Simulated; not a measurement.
## A defect in a wire: Ir wire along [100], 5 atoms a period, Au in place of one Ir

Aim: how much does this defect scatter, and at which energies?

Method: DFT PBE, plane waves, PAW; relaxation of a wire's period, in the first sound run; inputs show where later runs differ.

This is a report of a sequence of runs, with most program output left out.

### Step 1. The starting structure

The cell holds 5 atoms: 5 Ir. Cell: a = 10.670 Å, b = 10.670 Å, c = 3.870 Å, α = 90.0°, β = 90.0°, γ = 90.0°. Vacuum lies along a and b. The structure's axis is c.

### Step 2. The relaxed wire

Band widths follow the bond lengths, so the wire is relaxed first. The atoms and the third cell vector are free; the box across stays fixed as vacuum. Moments are seeded so that a magnetic state can form if it lies lower. A Fermi-Dirac smearing is set since the result may be a metal. The pressure printed is a third of the stress's trace over the whole box, vacuum included; only the stress along the axis is relaxed.

The input, input.yaml:

```yaml
crystal:
  lattice:
    - [10.67, 0.0, 0.0]
    - [0.0, 10.67, 0.0]
    - [0.0, 0.0, 3.87]
  atoms:
    - { symbol: Ir, position: [0.5, 0.5, 0.0], spin: 0.8 }
    - { symbol: Ir, position: [0.318650422, 0.5, 0.5], spin: 0.8 }
    - { symbol: Ir, position: [0.5, 0.318650422, 0.5], spin: 0.8 }
    - { symbol: Ir, position: [0.5, 0.681349578, 0.5], spin: 0.8 }
    - { symbol: Ir, position: [0.681349578, 0.5, 0.5], spin: 0.8 }
magnetization:
  spin_polarized: true
kpoints:
  mp_grid: { grid: [1, 1, 21] }
scf:
  occupations: { method: fermi_dirac, width: 0.05 }
hamiltonian:
  xc: pbe
relax:
  cell: { fix: [a, b, alpha, beta, gamma] }
  max_steps: 60
```

Command:

```sh
$ dft run input.yaml --threads 4 --pin off --max-ram 16384MiB --backend cpu --events-out ev --progress --plain --runs-dir out
```

Elapsed: 82 s, on 4 threads of Arm Neoverse V1, shared host; peak memory 1 GiB.

The steps of the relaxation:

| step | energy less that of the first step (eV) | largest force component (eV/Å) | pressure (GPa) | volume (Å³) |
| --- | --- | --- | --- | --- |
| 1 | 0.0000 | 3.7823 | -5.22 | 440.60 |
| 2 | -1.7239 | 0.1013 | 0.04 | 434.80 |
| 3 | -1.7299 | 0.0229 | -0.07 | 432.29 |
| 4 | -1.7127 | 0.4866 | -0.43 | 410.96 |
| 5 | -1.7439 | 0.0256 | -0.04 | 425.81 |
| 6 | -1.7405 | 0.1443 | -0.06 | 415.07 |
| 7 | -1.7482 | 0.0139 | 0.01 | 420.44 |
| 8 | -1.7482 | 0.0024 | 0.01 | 421.12 |
| 9* | -1.7461 | 0.0026 | 0.02 | 421.12 |

Relaxation steps marked * repeat the geometry before them on a plane-wave basis chosen anew for their cell, so energy and pressure can jump there. Relaxation steps 4, 6 were tried and not accepted.

Forces are held to the 16 operations that the run works with; a distortion that breaks them can't arise in this run.

| cell as run | before | after | change |
| --- | --- | --- | --- |
| c (Å) | 3.870 | 3.699 | -4.4 % |

The atoms that moved most (Å, along periodic axes as changes of fractional coordinates times the final cell, across vacuum about the mean position):

| atom | dx | dy | dz | length |
| --- | --- | --- | --- | --- |
| Ir4 | 0.000 | -0.159 | 0.000 | 0.159 |
| Ir5 | -0.159 | 0.000 | 0.000 | 0.159 |
| Ir3 | 0.000 | 0.159 | 0.000 | 0.159 |
| Ir2 | 0.159 | 0.000 | 0.000 | 0.159 |

This step gave:

```yaml
energy_at_zero_smearing: -59663.8005 eV
total_moment: 5.245 μB
absolute_moment: 5.427 μB
cell_length_along_the_wire: 3.699 Å
```

Site moment by atom:

| atom | site moment (μB) |
| --- | --- |
| Ir1 | 0.116 |
| Ir2 | 0.907 |
| Ir3 | 0.907 |
| Ir4 | 0.907 |
| Ir5 | 0.907 |

The cell's length comes to 3.699 Å with an absolute moment of 5.43 μB a cell.

### Step 3. Bands of the perfect wire

This step: DFT PBE, plane waves, PAW; channels and complex bands of a perfect wire.

At the relaxed period the Bloch states of the perfect wire are found at each energy: those that move forward count the open channels, and those that decay describe how a disturbance dies away inside the wire itself. An energy step of 0.035 eV is under the 0.039 eV that the program asks for its thermal average at 300 K.

The input, input.yaml:

```yaml
crystal:
  lattice:
    - [10.67, 0.0, 0.0]
    - [0.0, 10.67, 0.0]
    - [0.0, 0.0, 3.6989009129]
  atoms:
    - { symbol: Ir, position: [0.5, 0.5, 0.0], spin: 0.12 }
    - { symbol: Ir, position: [0.333515579, 0.5, 0.5], spin: 0.91 }
    - { symbol: Ir, position: [0.5, 0.333515579, 0.5], spin: 0.91 }
    - { symbol: Ir, position: [0.5, 0.666484421, 0.5], spin: 0.91 }
    - { symbol: Ir, position: [0.666484421, 0.5, 0.5], spin: 0.91 }
magnetization:
  spin_polarized: true
kpoints:
  mp_grid: { grid: [1, 1, 22] }
scf:
  occupations: { method: fermi_dirac, width: 0.05 }
hamiltonian:
  xc: pbe
output:
  transmission:
    e_range: [-1.26, 1.26]
    de: 0.035
    kmesh: [1, 1]
    reduced_basis: true
    leads: [[0, 0]]
basis:
  ecutwfc: "350 eV"
```

Elapsed: 3.7 min, on 4 threads; peak memory 1.6 GiB.

Numbers from this step:

| Item | Value |
| --- | --- |
| energy at zero smearing | -59663.7575 eV |
| total moment | 5.235 μB |
| absolute moment | 5.417 μB |
| channels at the energy nearest the Fermi level, spin up | 1 |
| channels at the energy nearest the Fermi level, spin down | 3 |
| conductance of the lead as this run defines it | 1.933 G₀ |
| band gap | 0 eV |

Open channels of the lead against energy, zero at the Fermi level:

| energy (eV) | spin up | spin down |
| --- | --- | --- |
| -1.26 | 4 | 3 |
| -1.19 | 4 | 3 |
| -1.12 | 4 | 1 |
| -1.05 | 4 | 3 |
| -0.98 | 3 | 5 |
| -0.91 | 3 | 5 |
| -0.84 | 3 | 6 |
| -0.77 | 3 | 6 |
| -0.70 | 5 | 6 |
| -0.63 | 5 | 4 |
| -0.59 | 5 | 4 |
| -0.53 | 5 | 4 |
| -0.46 | 4 | 3 |
| -0.39 | 1 | 3 |
| -0.32 | 1 | 3 |
| -0.24 | 1 | 2 |
| -0.17 | 2 | 2 |
| -0.10 | 2 | 3 |
| -0.04 | 1 | 2 |
| 0.00 | 1 | 3 |
| 0.04 | 1 | 3 |
| 0.10 | 5 | 3 |
| 0.17 | 5 | 3 |
| 0.24 | 5 | 3 |
| 0.32 | 5 | 0 |
| 0.39 | 5 | 2 |
| 0.46 | 5 | 3 |
| 0.53 | 6 | 7 |
| 0.59 | 6 | 3 |
| 0.63 | 6 | 3 |
| 0.70 | 6 | 5 |
| 0.77 | 6 | 5 |
| 0.84 | 6 | 5 |
| 0.91 | 6 | 6 |
| 0.98 | 5 | 6 |
| 1.05 | 3 | 7 |
| 1.12 | 3 | 7 |
| 1.19 | 4 | 6 |
| 1.26 | 4 | 7 |

Spin up; the slowest values at each energy, most degenerate partners merged, listed up to 1.5 1/Å. Im kz of the slowest decaying states against energy, zero at the Fermi level:

| energy (eV) | decay 1 (Å⁻¹) | decay 2 (Å⁻¹) | decay 3 (Å⁻¹) | decay 4 (Å⁻¹) |
| --- | --- | --- | --- | --- |
| -1.190 | 0.148 | 0.164 | 0.250 | 0.409 |
| -1.085 | 0.164 | 0.195 | 0.282 | 0.398 |
| -1.015 | 0.0516 | 0.169 | 0.208 | 0.281 |
| -0.910 | 0.00442 | 0.152 | 0.172 | 0.222 |
| -0.805 | 0.0784 | 0.164 | 0.173 | 0.183 |
| -0.700 | 0.0456 | 0.172 | 0.209 | 0.238 |
| -0.595 | 0.0546 | 0.169 | 0.228 | 0.235 |
| -0.490 | 0.0446 | 0.165 | 0.174 | 0.210 |
| -0.385 | 0.0278 | 0.114 | 0.160 | 0.194 |
| -0.315 | 0.0916 | 0.156 | 0.202 | 0.255 |
| -0.210 | 0.101 | 0.149 | 0.172 | 0.259 |
| -0.105 | 0.0902 | 0.14 | 0.260 | 0.317 |
| 0.000 | 0.0641 | 0.130 | 0.259 | 0.332 |
| 0.105 | 0.118 | 0.255 | 0.343 | 0.582 |
| 0.210 | 0.103 | 0.249 | 0.352 | 0.594 |
| 0.315 | 0.0845 | 0.239 | 0.359 | 0.605 |
| 0.385 | 0.0687 | 0.231 | 0.363 | 0.611 |
| 0.490 | 0.0302 | 0.216 | 0.366 | 0.619 |
| 0.595 | 0.196 | 0.368 | 0.626 | 0.715 |
| 0.700 | 0.169 | 0.368 | 0.632 | 0.732 |
| 0.805 | 0.129 | 0.365 | 0.637 | 0.746 |
| 0.910 | 0.0307 | 0.361 | 0.642 | 0.759 |
| 1.015 | 0.0736 | 0.0847 | 0.353 | 0.645 |
| 1.085 | 0.117 | 0.125 | 0.346 | 0.647 |
| 1.190 | 0.150 | 0.330 | 0.372 | 0.573 |

Spin down; the slowest values at each energy, most degenerate partners merged, listed up to 1.5 1/Å. Im kz of the slowest decaying states against energy, zero at the Fermi level:

| energy (eV) | decay 1 (Å⁻¹) | decay 2 (Å⁻¹) | decay 3 (Å⁻¹) | decay 4 (Å⁻¹) |
| --- | --- | --- | --- | --- |
| -1.190 | 0.164 | 0.211 | 0.314 | 0.465 |
| -1.015 | 0.170 | 0.294 | 0.463 | 0.683 |
| -0.805 | 0.146 | 0.225 | 0.457 | 0.706 |
| -0.595 | 0.137 | 0.175 | 0.208 | 0.447 |
| -0.385 | 0.117 | 0.178 | 0.187 | 0.340 |
| -0.210 | 0.0240 | 0.174 | 0.175 | 0.194 |
| 0.000 | 0.164 | 0.185 | 0.206 | 0.207 |
| 0.210 | 0.149 | 0.157 | 0.247 | 0.271 |
| 0.385 | 0.111 | 0.132 | 0.142 | 0.232 |
| 0.595 | 0.0301 | 0.103 | 0.221 | 0.312 |
| 0.805 | 0.0559 | 0.197 | 0.282 | 0.335 |
| 1.015 | 0.152 | 0.197 | 0.347 | 0.433 |
| 1.190 | 0.0508 | 0.273 | 0.351 | 0.513 |

By hand: the program gives 1.3158 × 10^14 S/m² over the cell's cross-section of 113.85 Å² = 1.138 × 10^-18 m², so one cell conducts 1.498 × 10^-4 S. Divided by G0 = 2e²/h = 7.748 × 10^-5 S this is 1.93 G0, a resistance of 6.68 kΩ.

At the computed energy nearest the Fermi level there are 1 spin-up and 3 spin-down channels, and the thermal average gives 1.93 G₀.

### Step 4. Relaxation of the scattering region

This step: DFT PBE, plane waves, PAW; relaxation of a junction in a wire, ends held.

System of this step: Ir wire along [100], 5 atoms a period, Au in place of one Ir. The cell holds 35 atoms: 34 Ir and 1 Au. Its edges and angles: a = 10.670 Å, b = 10.670 Å, c = 25.892 Å, α = 90.0°, β = 90.0°, γ = 90.0°. Regions: held atoms, 20 atoms (20 Ir); free atoms, 15 atoms (14 Ir and 1 Au). Vacuum lies along a and b. The structure's axis is c.

15 atoms at the defect are free to relax, while 20 stay where the perfect wire has them, so that the ends still repeat as a lead. The cutoff is set under the files' recommended one to save time.

The input, input.yaml:

```yaml
crystal:
  lattice:
    - [10.67, 0.0, 0.0]
    - [0.0, 10.67, 0.0]
    - [0.0, 0.0, 25.8923063901]
  atoms:
    - { symbol: Ir, position: [0.5, 0.5, 0.0], spin: 0.12 }
    - { symbol: Ir, position: [0.333515579, 0.5, 0.071428571], spin: 0.91 }
    - { symbol: Ir, position: [0.5, 0.333515579, 0.071428571], spin: 0.91 }
    - { symbol: Ir, position: [0.5, 0.666484421, 0.071428571], spin: 0.91 }
    - { symbol: Ir, position: [0.666484421, 0.5, 0.071428571], spin: 0.91 }
    - { symbol: Ir, position: [0.5, 0.5, 0.142857143], spin: 0.12 }
    - { symbol: Ir, position: [0.333515579, 0.5, 0.214285714], spin: 0.91 }
    - { symbol: Ir, position: [0.5, 0.333515579, 0.214285714], spin: 0.91 }
[... 23 atom lines left out ...]
    - { symbol: Ir, position: [0.333515579, 0.5, 0.928571429], spin: 0.91 }
    - { symbol: Ir, position: [0.5, 0.333515579, 0.928571429], spin: 0.91 }
    - { symbol: Ir, position: [0.5, 0.666484421, 0.928571429], spin: 0.91 }
    - { symbol: Ir, position: [0.666484421, 0.5, 0.928571429], spin: 0.91 }
magnetization:
  spin_polarized: true
kpoints:
  mp_grid: { grid: [1, 1, 1] }
scf:
  occupations: { method: fermi_dirac, width: 0.1 }
hamiltonian:
  xc: pbe
relax:
  constraints:
    - { sites: [0, 1, 2, 3, 4, 5, 6, 7, 8, 9, 25, 26, 27, 28, 29, 30, 31, 32, 33, 34] }
  f_tol: 0.06
  max_steps: 35
basis:
  ecutwfc: "350 eV"
```

Elapsed: 3.6 min, on 4 threads; peak memory 4.3 GiB; 14 min of CPU time.

Relaxation path:

| step | energy less that of the first step (eV) | largest force component (eV/Å) |
| --- | --- | --- |
| 1 | 0.0000 | 0.8289 |
| 2 | -0.6917 | 0.4643 |
| 3 | -0.8359 | 0.7573 |
| 4 | -0.8755 | 0.0422 |
| 5 | -0.8755 | 0.0435 |

The atoms that moved most (Å):

| atom | dx | dy | dz | length |
| --- | --- | --- | --- | --- |
| Ir18 | 0.000 | 0.033 | 0.417 | 0.419 |
| Ir17 | 0.033 | 0.000 | 0.417 | 0.419 |
| Ir20 | -0.033 | 0.000 | 0.417 | 0.419 |
| Ir19 | 0.000 | -0.033 | 0.417 | 0.419 |
| Ir21 | 0.000 | 0.000 | 0.381 | 0.381 |
| Ir24 | 0.000 | 0.087 | 0.170 | 0.190 |
| Ir25 | 0.087 | 0.000 | 0.170 | 0.190 |
| Ir22 | -0.087 | 0.000 | 0.170 | 0.190 |

This step gave:

| Quantity | Value |
| --- | --- |
| energy at zero smearing | -418859.3242 eV |
| total moment | 32.52 μB |
| absolute moment | 33.48 μB |

Site moment by element, in μB:

| element | atoms | mean | spread (r.m.s.) | least | largest |
| --- | --- | --- | --- | --- | --- |
| Ir | 34 | 0.671 | 0.230 | 0.074 | 0.838 |
| Au | 1 | 0.061 | 0.000 | 0.061 | 0.061 |

The atoms farthest from the mean of their element:

| atom | x, y, z (Å) | site moment (μB) |
| --- | --- | --- |
| Ir11 | 5.33, 5.33, 7.31 | 0.074 |
| Ir31 | 5.33, 5.33, 22.19 | 0.143 |
| Ir1 | 5.33, 5.33, 0.00 | 0.151 |
| Ir21 | 5.33, 5.33, 15.18 | 0.198 |
| Ir6 | 5.33, 5.33, 3.70 | 0.261 |
| Ir26 | 5.33, 5.33, 18.49 | 0.315 |
| Ir2 | 3.56, 5.33, 1.85 | 0.838 |
| Ir4 | 5.33, 7.11, 1.85 | 0.838 |

The largest force component on a free atom ends at 0.043 eV/Å, under the limit of 0.06. Au ends nearest to Ir at 2.74 Å, Ir at 2.74 Å, Ir at 2.74 Å, Ir at 2.74 Å, Ir at 2.74 Å, Ir at 2.74 Å and Ir at 2.74 Å.

(Part 1 of 2 ends here.)

[Logs are printed without paths, hosts, clocks, repeated set-up lines and the standing remarks that a program may print on its own settings, such as how far it seeks lower states.]

[Hosts, paths, dates, database ids (printed as entryN), source tags and the programs' standing remarks are cut or masked in the printed files.]
